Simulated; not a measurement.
# Scatterers in a linear Ge chain, part 2 of 5

Aim: how strongly do single defects scatter electrons in this chain?

DFT PBE, plane waves, PAW; relaxation of a chain's period (the session's first sound run).

So far. Step 2 (Relaxing the period): The cell's length comes to 2.356 Å with no moment.

**3. Bands of the perfect wire**

This step: DFT PBE, plane waves, PAW; channels and complex bands of a perfect chain.

At the relaxed period the Bloch states of the perfect chain are found at each energy: those that move forward count the open channels, and those that decay describe how a disturbance dies away inside the wire itself. An energy step of 0.035 eV is under the 0.039 eV that the program asks for its thermal average at 300 K.

File input.yaml:

```yaml
crystal:
  lattice:
    - [7.5, 0.0, 0.0]
    - [0.0, 7.5, 0.0]
    - [0.0, 0.0, 2.3558388955]
  atoms:
    - { symbol: Ge, position: [0.5, 0.5, 0.0] }
kpoints:
  mp_grid: { grid: [1, 1, 34] }
scf:
  occupations: { method: fermi_dirac, width: 0.05 }
hamiltonian:
  xc: pbe
output:
  transmission:
    e_range: [-2, 2]
    de: 0.035
    kmesh: [1, 1]
    reduced_basis: true
    leads: [[0, 0]]
```

Launch:

```bash
dft run input.yaml --threads 4 --pin off --max-ram 8192MiB --backend cpu --events-out ev --progress --plain --runs-dir out
```

Numbers of over 12 decimals in the logs are rounded to 6 here.

The log of the run:

```text
[...]
Crystal: 1 atoms, lattice volume = 132.516 Å³
Basis set: ecut = 420 eV, 2583 PW (Γ)
Bands: 11, of which v1, the nominal top of the filled ones, is band 7 counted from 1 (6 counted from 0)
Symmetry: 16 space group operations
[...]
k-points: 18 of 34
[...]
SCF iter   1: F=—  HF=-4293.439065 eV  |F-HF|=—  |Δ(HF+E_count)|=         —  Δρ=2.25e-3  dr2=7.85e-3  ethr=1.77e-3  ⟨swp⟩=5.8  Hψ=1174  notcnv=0
[...]
SCF iter   6: F=-4293.439138 eV  HF=-4293.439138 eV  |F-HF|=1.24e-8  |Δ(HF+E_count)|=   6.16e-7  Δρ=2.87e-6  dr2=8.41e-9  ethr=7.14e-10  ⟨swp⟩=5.4  Hψ=798  notcnv=0
SCF 1 converged in 6 iterations: F = -4293.439138 eV  dr2 = 8.41e-9
[...]
transmission: 3 of 18 steps passed
transmission: 6 of 18 steps passed
[...]
transmission: 18 of 18 steps passed
SCF converged after 6 iterations
Free energy (F): -4293.439138 eV
[...]
Internal energy: -4293.431988 eV  (E = F + TS)
E sigma→0 (E₀):  -4293.435563 eV
Entropy (-TS):   -0.007151 eV (-7.151 meV/atom)
Fermi energy:    -2.586616 eV
[...]
--- Band table (eV; the first three rows and the last of 18) ---
  k-point 0: bands = [... 3 lower, -26.8263, -26.8263, -12.5059, -3.7168, -3.7168, 0.8076, 2.3860, 3.7021]
  k-point 1: bands = [... 3 lower, -26.8285, -26.8285, -12.4835, -3.6922, -3.6922, 0.8304, 2.4092, 3.7252]
  k-point 2: bands = [... 3 lower, -26.8348, -26.8348, -12.4163, -3.6188, -3.6188, 0.8990, 2.4791, 3.7944]
  k-point 17: bands = [... 3 lower, -26.9186, -26.6970, -5.8196, -5.6460, 1.6785, 1.6785, 5.3091, 5.3091]
--- Transmission ---
  basis      : 497 plane waves across, 3 finite elements along
  points     : 1, standing for a mesh of 1 x 1
  filling    : by the input's occupations and mesh, since the crystals that have channels conduct as metals do. If one of these is a semiconductor, that mesh has misplaced its level
  energies   : 115 from -2.000000 to 1.990000 eV about the Fermi level, 0.035000 eV apart; the leads are filled to 0.000000 eV, and channels, transmission and decay are at -0.005000 eV
  crystal 0  : Ge1, at the sites [0, 0], period 2.3558 Å: whole cells are its period
    offset         : up to 0.0000 Å between an atom of the period and one for which it stands
    filled         : 24.8 meV over the level at which it is neutral
    channels       : 3.000000e0 a spin
    conductance    : 4.1323e14 S/m² at 300 K; may be off by some 0.0 % by where its bands' edges are placed, 0.0 % from the distance to neutral
```

Elapsed: 6.1 s, on 4 threads of Arm Neoverse V1, shared host; peak memory 0.41 GiB.

In the SCF lines HF is the Harris–Foulkes energy and dr2 the Hartree energy of the density residual, in eV; the loop may stop once dr2 is under the threshold and the program's other checks hold. Hψ counts applications of the Hamiltonian.

Numbers from this step:

```yaml
energy_at_zero_smearing: -4293.4356 eV
channels_at_the_energy_nearest_the_fermi_level_one_spin: 3
conductance_of_the_lead_as_this_run_defines_it: 3.000 G₀
band_gap: 0 eV
```

Table of open channels of the lead, one spin by energy, zero at the Fermi level:

energy (eV), open channels of the lead, one spin and a bar from the least value:
```
   -2.000       1.00 
   -1.895       1.00 
   -1.790       1.00 
   -1.685       1.00 
   -1.615       1.00 
   -1.510       1.00 
   -1.405       1.00 
   -1.300       1.00 
   -1.195       1.00 
   -1.090       3.00 ##############################
   -0.985       3.00 ##############################
   -0.915       3.00 ##############################
   -0.810       3.00 ##############################
   -0.705       3.00 ##############################
   -0.600       3.00 ##############################
   -0.495       3.00 ##############################
   -0.390       3.00 ##############################
   -0.285       3.00 ##############################
   -0.215       3.00 ##############################
   -0.110       3.00 ##############################
   -0.005       3.00 ##############################
    0.100       3.00 ##############################
    0.205       3.00 ##############################
    0.310       3.00 ##############################
    0.415       3.00 ##############################
    0.485       3.00 ##############################
    0.590       3.00 ##############################
    0.695       3.00 ##############################
    0.800       3.00 ##############################
    0.905       3.00 ##############################
    1.010       3.00 ##############################
    1.115       3.00 ##############################
    1.185       3.00 ##############################
    1.290       3.00 ##############################
    1.395       3.00 ##############################
    1.500       3.00 ##############################
    1.605       3.00 ##############################
    1.710       3.00 ##############################
    1.815       3.00 ##############################
    1.885       3.00 ##############################
```

The slowest values at each energy, most degenerate partners merged, listed up to 1.5 1/Å. Table of Im kz of the slowest decaying states by energy, zero at the Fermi level:

| energy (eV) | decay 1 (Å⁻¹) | decay 2 (Å⁻¹) | decay 3 (Å⁻¹) | decay 4 (Å⁻¹) |
| --- | --- | --- | --- | --- |
| -2.000 | 0.465 | 1.20 | 1.36 | 1.49 |
| -1.790 | 0.405 | 1.18 | 1.34 | 1.47 |
| -1.615 | 0.348 | 1.16 | 1.32 | 1.45 |
| -1.405 | 0.262 | 1.13 | 1.30 | 1.43 |
| -1.195 | 0.128 | 1.11 | 1.28 | 1.41 |
| -0.985 | 1.08 | 1.26 | 1.39 | 1.41 |
| -0.810 | 1.06 | 1.24 | 1.38 | 1.39 |
| -0.600 | 1.03 | 1.21 | 1.36 | 1.37 |
| -0.390 | 1.01 | 1.19 | 1.34 | 1.35 |
| -0.215 | 0.982 | 1.17 | 1.32 | 1.34 |
| -0.005 | 0.953 | 1.15 | 1.30 | 1.32 |
| 0.205 | 0.923 | 1.12 | 1.27 | 1.30 |
| 0.415 | 0.892 | 1.10 | 1.25 | 1.27 |
| 0.590 | 0.866 | 1.08 | 1.23 | 1.26 |
| 0.800 | 0.833 | 1.05 | 1.21 | 1.24 |
| 1.010 | 0.798 | 1.02 | 1.19 | 1.21 |
| 1.185 | 0.769 | 1.00 | 1.17 | 1.19 |
| 1.395 | 0.731 | 0.973 | 1.14 | 1.17 |
| 1.605 | 0.692 | 0.944 | 1.12 | 1.15 |
| 1.815 | 0.650 | 0.914 | 1.09 | 1.13 |

By hand: the program gives 4.1323 × 10^14 S/m² over the cell's cross-section of 56.25 Å² = 5.625 × 10^-19 m², so one cell conducts 2.324 × 10^-4 S. Divided by G0 = 2e²/h = 7.748 × 10^-5 S this is 3.00 G0, a resistance of 4.30 kΩ.

At the computed energy nearest the Fermi level there are 3 channels a spin, and the thermal average gives 3.00 G₀.

**4. Relaxation of the scattering region, 16 atoms, spin collinear, defect CN placed at the side, top site**

This step: DFT PBE, plane waves, PAW; relaxation of a junction in a chain, ends held.

System of this step: linear Ge chain, CN placed at the side, top site. The cell holds 16 atoms: 14 Ge, 1 C and 1 N. Cell: a = 7.500 Å, b = 7.500 Å, c = 32.982 Å, α = 90.0°, β = 90.0°, γ = 90.0°. Regions: held atoms, 7 atoms (7 Ge); free atoms, 9 atoms (7 Ge, 1 C and 1 N). Vacuum lies along a and b. The structure's axis is c.

9 atoms at the defect are free to relax, while 7 stay where the perfect chain has them, so that the ends still repeat as a lead.

File input.yaml:

```yaml
crystal:
  lattice:
    - [7.5, 0.0, 0.0]
    - [0.0, 7.5, 0.0]
    - [0.0, 0.0, 32.9817445372]
  atoms:
    - { symbol: Ge, position: [0.5, 0.5, 0.0] }
    - { symbol: Ge, position: [0.5, 0.5, 0.071428571] }
    - { symbol: Ge, position: [0.5, 0.5, 0.142857143] }
    - { symbol: Ge, position: [0.5, 0.5, 0.214285714] }
    - { symbol: Ge, position: [0.5, 0.5, 0.285714286] }
    - { symbol: Ge, position: [0.5, 0.5, 0.357142857] }
    - { symbol: Ge, position: [0.5, 0.5, 0.428571429] }
    - { symbol: Ge, position: [0.5, 0.5, 0.5] }
    - { symbol: Ge, position: [0.5, 0.5, 0.571428571] }
    - { symbol: Ge, position: [0.5, 0.5, 0.642857143] }
    - { symbol: Ge, position: [0.5, 0.5, 0.714285714] }
    - { symbol: Ge, position: [0.5, 0.5, 0.785714286] }
    - { symbol: Ge, position: [0.5, 0.5, 0.857142857] }
    - { symbol: Ge, position: [0.5, 0.5, 0.928571429] }
    - { symbol: C, position: [0.5, 0.753493333, 0.5] }
    - { symbol: "N", position: [0.5, 0.909493333, 0.5], spin: 0.3 }
magnetization:
  spin_polarized: true
kpoints:
  mp_grid: { grid: [1, 1, 2] }
scf:
  occupations: { method: fermi_dirac, width: 0.05 }
hamiltonian:
  xc: pbe
relax:
  constraints: [{ sites: [0, 1, 2, 3, 11, 12, 13] }]
  f_tol: 0.03
  max_steps: 40
```

The log of the run:

```text
[...]
Crystal: 16 atoms, lattice volume = 1855.223 Å³
Basis set: ecut = 420 eV, 36351 PW (Γ), exchange–correlation on 108×108×450 points (8 copies of the dense FFT grid, shifted against one another)
Bands: 124, of which v1, the nominal top of the filled ones, is band 103 counted from 1 (102 counted from 0)
Symmetry: 4 space group operations
[...]
k-points: 2
[...]
Starting moments: Σ|m| = 0.3 μB on 1 of 16 sites
[...]
SCF iter   1: F=—  HF=-60745.356000 eV  |F-HF|=—  |Δ(HF+E_count)|=         —  Δρ=1.17e-2 (↑9.73e-3 ↓1.17e-2)  dr2=1.45e1  dr2_m=3.11e-2  M=0.015 μB ∫|m|=0.122 μB  β_m=0.30  ethr=3.10e-3  ⟨swp⟩=6.0  Hψ=1770  notcnv=0
[...]
SCF iter  19: F=-60741.609932 eV  HF=-60741.609932 eV  |F-HF|=1.35e-7  |Δ(HF+E_count)|=   1.69e-7  Δρ=1.62e-6 (↑1.62e-6 ↓1.49e-6)  dr2=1.36e-7  dr2_m=2.76e-8  M=0.002 μB ∫|m|=0.003 μB  ethr=7.61e-10  ⟨swp⟩=3.0  Hψ=1016  notcnv=0
[...]
SCF 1 converged in 19 iterations: F = -60741.609932 eV  dr2 = 1.36e-7
[...]
relax step   1: F+E_penalty+E_count = -60741.60993216 eV  Δ(F+E_penalty+E_count) = +0.000e0 eV  max|allowed force component| = 1.097e0 eV/Å  Δτ_max = 0.0000 Å  (19 SCF iters, dr2 threshold 2.25e-5 eV, accepted)
[...]
Starting moments: Σ|m| = 0.3 μB on 1 of 16 sites; this step starts from the density that it was given
[...]
SCF iter  10: F=-60741.732598 eV  HF=-60741.732599 eV  |F-HF|=1.11e-6  |Δ(HF+E_count)|=   1.69e-6  Δρ=5.13e-6 (↑5.13e-6 ↓3.66e-6)  dr2=1.94e-6  dr2_m=9.61e-8  M=0.001 μB ∫|m|=0.002 μB  ethr=2.43e-9  ⟨swp⟩=1.0  Hψ=1108  notcnv=0
[...]
SCF 2 converged in 10 iterations: F = -60741.732598 eV  dr2 = 1.94e-6
relax step   2: F+E_penalty+E_count = -60741.73259750 eV  Δ(F+E_penalty+E_count) = -1.227e-1 eV  max|allowed force component| = 5.958e-1 eV/Å  Δτ_max = 0.1037 Å  (10 SCF iters, dr2 threshold 7.52e-5 eV, accepted)
[...]
SCF iter  10: F=-60741.910059 eV  HF=-60741.910061 eV  |F-HF|=2.45e-6  |Δ(HF+E_count)|=   5.85e-6  Δρ=6.00e-6 (↑6.00e-6 ↓5.80e-6)  dr2=4.89e-6  dr2_m=3.33e-8  M=0.000 μB ∫|m|=0.001 μB  ethr=5.66e-9  ⟨swp⟩=2.0  Hψ=1498  notcnv=0
[...]
SCF 3 converged in 10 iterations: F = -60741.910059 eV  dr2 = 4.89e-6
[...]
relax step   3: F+E_penalty+E_count = -60741.91005887 eV  Δ(F+E_penalty+E_count) = -1.775e-1 eV  max|allowed force component| = 4.018e-1 eV/Å  Δτ_max = 0.1908 Å  (10 SCF iters, dr2 threshold 2.22e-5 eV, accepted)
[... from here on, the SCF cycles and remarks between the steps are left out ...]
relax step   4: F+E_penalty+E_count = -60742.11861336 eV  Δ(F+E_penalty+E_count) = -2.086e-1 eV  max|allowed force component| = 5.679e-1 eV/Å  Δτ_max = 0.1952 Å  (8 SCF iters, dr2 threshold 4.76e-5 eV, accepted)
relax step   5: F+E_penalty+E_count = -60742.46234408 eV  Δ(F+E_penalty+E_count) = -3.437e-1 eV  max|allowed force component| = 6.356e-1 eV/Å  Δτ_max = 0.1939 Å  (6 SCF iters, dr2 threshold 1.00e-4 eV, accepted)
relax step   6: F+E_penalty+E_count = -60742.68189220 eV  Δ(F+E_penalty+E_count) = -2.195e-1 eV  max|allowed force component| = 3.994e-1 eV/Å  Δτ_max = 0.1951 Å  (9 SCF iters, dr2 threshold 1.00e-4 eV, accepted)
relax step   7: F+E_penalty+E_count = -60742.80788470 eV  Δ(F+E_penalty+E_count) = -1.260e-1 eV  max|allowed force component| = 2.276e-1 eV/Å  Δτ_max = 0.1951 Å  (9 SCF iters, dr2 threshold 6.30e-5 eV, accepted)
relax step   8: F+E_penalty+E_count = -60742.88427845 eV  Δ(F+E_penalty+E_count) = -7.639e-2 eV  max|allowed force component| = 1.697e-1 eV/Å  Δτ_max = 0.2000 Å  (10 SCF iters, dr2 threshold 1.68e-5 eV, accepted)
relax step   9: F+E_penalty+E_count = -60742.90943393 eV  Δ(F+E_penalty+E_count) = -2.516e-2 eV  max|allowed force component| = 4.797e-2 eV/Å  Δτ_max = 0.2000 Å  (7 SCF iters, dr2 threshold 9.35e-6 eV, accepted)
relax step  10: F+E_penalty+E_count = -60742.91308630 eV  Δ(F+E_penalty+E_count) = -3.652e-3 eV  max|allowed force component| = 5.574e-2 eV/Å  Δτ_max = 0.0741 Å  (11 SCF iters, accepted)
relax step  11: F+E_penalty+E_count = -60742.91733183 eV  Δ(F+E_penalty+E_count) = -4.246e-3 eV  max|allowed force component| = 2.833e-2 eV/Å  Δτ_max = 0.0866 Å  (10 SCF iters, accepted)
relax step  12: F+E_penalty+E_count = -60742.92042981 eV  Δ(F+E_penalty+E_count) = -3.098e-3 eV  max|allowed force component| = 4.272e-2 eV/Å  Δτ_max = 0.1353 Å  (13 SCF iters, accepted)
SCF iter   1: F=—  HF=-60742.944867 eV  |F-HF|=—  |Δ(HF+E_count)|=         —  Δρ=1.98e-3 (↑1.98e-3 ↓1.91e-3)  dr2=1.31e-1  dr2_m=6.65e-4  M=0.000 μB ∫|m|=0.007 μB  β_m=0.30  ethr=5.65e-4  ⟨swp⟩=4.0  Hψ=964  notcnv=0  defer=36
[...]
SCF iter  11: F=-60742.921059 eV  HF=-60742.921059 eV  |F-HF|=2.69e-10  |Δ(HF+E_count)|=   1.30e-9  Δρ=1.07e-7 (↑8.50e-8 ↓1.07e-7)  dr2=1.10e-10  dr2_m=1.46e-10  M=-0.000 μB ∫|m|=0.001 μB  ethr=1.00e-12  ⟨swp⟩=1.0  Hψ=1134  notcnv=0
[...]
SCF 13 converged in 11 iterations: F = -60742.921059 eV  dr2 = 1.10e-10
relax step  13: F+E_penalty+E_count = -60742.92105893 eV  Δ(F+E_penalty+E_count) = -6.291e-4 eV  max|allowed force component| = 2.744e-2 eV/Å  Δτ_max = 0.0723 Å  (11 SCF iters, accepted)
NSCF: frozen V_eff on 2 k-points
the band table was solved once a step of the walk had ended and its energy, with any forces and stress, was formed, with the checks that follow a solve (2291 applications of the Hamiltonian). They found nothing against the state; the energy, forces and stress were not computed again (output.eigenvalues in the input reference)
SCF converged after 11 iterations
Magnetization: -0.0000 μB (102.5000 up, 102.5000 down)
Absolute magnetization: 0.0014 μB (∫|ρ↑−ρ↓|, with the PAW one-centre terms)
[...]
Per-site moments (μB) at R_I (Å): [(-4.388014004011415e-5, 0.971784), (2.3661786863432392e-5, 0.971784), (-1.200869776247453e-5, 0.971784), (-3.1543483297432096e-5, 0.971784), (2.6731140044304382e-5, 1.005803), (-1.181167649217489e-5, 0.995304), (-1.045796020373541e-5, 0.995304), (3.406902841046469e-5, 0.821629), (-1.0457960203664313e-5, 0.995304), (-1.181167649226828e-5, 0.995304), (2.6731140044446717e-5, 1.005803), (-3.154348329756614e-5, 0.971784), (-1.2008697762507915e-5, 0.971784), (2.3661786863464427e-5, 0.971784), (-4.547823982426319e-6, 0.482446), (1.4343256291505743e-5, 0.482446)]
Free energy (F): -60742.921059 eV
[...]
Internal energy: -60742.829090 eV  (E = F + TS)
E sigma→0 (E₀):  -60742.875074 eV
Entropy (-TS):   -0.091969 eV (-5.748 meV/atom)
Fermi energy:    -2.442159 eV
[...]
--- Forces (eV/Å), atoms counted from 1 ---
  atom   1  Ge     0.00000000     0.17994304     0.00000000
  atom   2  Ge     0.00000000    -0.06101568     0.25914132
  atom   3  Ge     0.00000000     0.08780584     0.23432245
  atom   4  Ge    -0.00000000    -0.11432393     0.51622789
  atom   5  Ge     0.00000000    -0.00473949    -0.00084115
  atom   6  Ge    -0.00000000     0.00355879     0.00028610
  atom   7  Ge     0.00000000    -0.00290177    -0.00447214
  atom   8  Ge     0.00000000     0.02744120     0.00000000
  atom   9  Ge     0.00000000    -0.00290177     0.00447214
  atom  10  Ge     0.00000000     0.00355879    -0.00028610
  atom  11  Ge    -0.00000000    -0.00473949     0.00084115
  atom  12  Ge     0.00000000    -0.11432393    -0.51622789
  atom  13  Ge    -0.00000000     0.08780584    -0.23432245
  atom  14  Ge     0.00000000    -0.06101568    -0.25914132
  atom  15  C      0.00000000    -0.02066354     0.00000000
  atom  16  N      0.00000000    -0.00350233     0.00000000
  max |Σ_I F_I| component: 1.41e-5 eV/Å
--- Band table (eV) ---
  k-point 0 ↑: bands = [... 99 lower, -2.8850, -2.7837, -2.5496, -2.2370, -2.2363, -2.2102, -2.0781, -1.8212, ... 17 higher]
  k-point 1 ↑: bands = [... 99 lower, -2.9631, -2.7406, -2.6327, -2.5051, -2.4018, -1.8345, -1.8202, -1.7915, ... 17 higher]
  k-point 0 ↓: bands = [... 99 lower, -2.8850, -2.7837, -2.5496, -2.2371, -2.2363, -2.2101, -2.0781, -1.8212, ... 17 higher]
  k-point 1 ↓: bands = [... 99 lower, -2.9631, -2.7406, -2.6328, -2.5050, -2.4019, -1.8344, -1.8202, -1.7915, ... 17 higher]
--- Relaxed structure (13 steps of the walk, 13 accepted, 0 SCFs on fresh bases) ---
  F+E_penalty+E_count = -60742.92105893 eV   max|allowed force component| = 2.744e-2 eV/Å
  atoms:
    - { symbol: Ge, position: [0.5, 0.5, 0.0] }
    - { symbol: Ge, position: [0.5, 0.5, 0.071429] }
    - { symbol: Ge, position: [0.5, 0.5, 0.142857] }
    - { symbol: Ge, position: [0.5, 0.5, 0.214285714] }
    - { symbol: Ge, position: [0.5, 0.640689, 0.283238] }
    - { symbol: Ge, position: [0.5, 0.491185, 0.348886] }
    - { symbol: Ge, position: [0.5, 0.622875, 0.415634] }
    - { symbol: Ge, position: [0.5, 0.571381, 0.5] }
    - { symbol: Ge, position: [0.5, 0.622875, 0.584366] }
    - { symbol: Ge, position: [0.5, 0.491185, 0.651114] }
    - { symbol: Ge, position: [0.5, 0.640689, 0.716762] }
    - { symbol: Ge, position: [0.5, 0.5, 0.785714286] }
    - { symbol: Ge, position: [0.5, 0.5, 0.857142857] }
    - { symbol: Ge, position: [0.5, 0.5, 0.928571429] }
    - { symbol: C, position: [0.5, 0.836958, 0.5] }
    - { symbol: N, position: [0.5, 0.992900, 0.5] }
```

Wall time 4 min (4 threads); peak memory 4 GiB.

Relaxation path:

| step | energy less that of the first step (eV) | largest force component (eV/Å) |
| --- | --- | --- |
| 1 | 0.0000 | 1.0969 |
| 2 | -0.1227 | 0.5958 |
| 3 | -0.3001 | 0.4018 |
| 4 | -0.5087 | 0.5679 |
| 5 | -0.8524 | 0.6356 |
| 6 | -1.0720 | 0.3994 |
| 7 | -1.1980 | 0.2276 |
| 8 | -1.2743 | 0.1697 |
| 9 | -1.2995 | 0.0480 |
| 10 | -1.3032 | 0.0557 |
| 11 | -1.3074 | 0.0283 |
| 12 | -1.3105 | 0.0427 |
| 13 | -1.3111 | 0.0274 |

The run keeps the 4 symmetry operations that it works with, so distortions that break them were not tested.

The atoms that moved most (Å):

| atom | dx | dy | dz | length |
| --- | --- | --- | --- | --- |
| Ge5 | 0.000 | 1.055 | -0.082 | 1.058 |
| Ge11 | 0.000 | 1.055 | 0.082 | 1.058 |
| Ge7 | 0.000 | 0.922 | -0.427 | 1.016 |
| Ge9 | 0.000 | 0.922 | 0.427 | 1.016 |
| C15 | 0.000 | 0.626 | 0.000 | 0.626 |
| N16 | 0.000 | 0.626 | 0.000 | 0.626 |
| Ge8 | 0.000 | 0.535 | 0.000 | 0.535 |
| Ge6 | 0.000 | -0.066 | -0.272 | 0.280 |

Final coordinates:

```cif
data_structure
_symmetry_space_group_name_H-M 'P 1'
_symmetry_Int_Tables_number 1
_cell_length_a 7.5000
_cell_length_b 7.5000
_cell_length_c 32.9817
_cell_angle_alpha 90.000
_cell_angle_beta 90.000
_cell_angle_gamma 90.000
_cell_volume 1855.22
loop_
_atom_site_label
_atom_site_type_symbol
_atom_site_fract_x
_atom_site_fract_y
_atom_site_fract_z
_atom_site_occupancy
Ge1 Ge 0.50000 0.50000 0.00000 1
Ge2 Ge 0.50000 0.50000 0.07143 1
Ge3 Ge 0.50000 0.50000 0.14286 1
Ge4 Ge 0.50000 0.50000 0.21429 1
Ge5 Ge 0.50000 0.64069 0.28324 1
Ge6 Ge 0.50000 0.49118 0.34889 1
Ge7 Ge 0.50000 0.62287 0.41563 1
Ge8 Ge 0.50000 0.57138 0.50000 1
Ge9 Ge 0.50000 0.62287 0.58437 1
Ge10 Ge 0.50000 0.49118 0.65111 1
Ge11 Ge 0.50000 0.64069 0.71676 1
Ge12 Ge 0.50000 0.50000 0.78571 1
Ge13 Ge 0.50000 0.50000 0.85714 1
Ge14 Ge 0.50000 0.50000 0.92857 1
C15 C 0.50000 0.83696 0.50000 1
N16 N 0.50000 0.99290 0.50000 1
```

This step gave:

* energy at zero smearing: -60742.8751 eV
* absolute moment: 0 μB

The largest force component on a free atom ends at 0.027 eV/Å, under the limit of 0.03. C ends nearest to N at 1.17 Å and Ge at 1.99 Å. 5 atoms of the wire itself, hydrogen apart, moved by over 0.45 Å, up to 1.06 Å.

[end of part 2 of 5]

[Logs are printed without paths, hosts, clocks, repeated set-up lines and the standing remarks that a program may print on its own settings, such as how far it seeks lower states.]

[Hosts, paths, dates, database ids (printed as entryN), source tags and the programs' standing remarks are cut or masked in the printed files.]
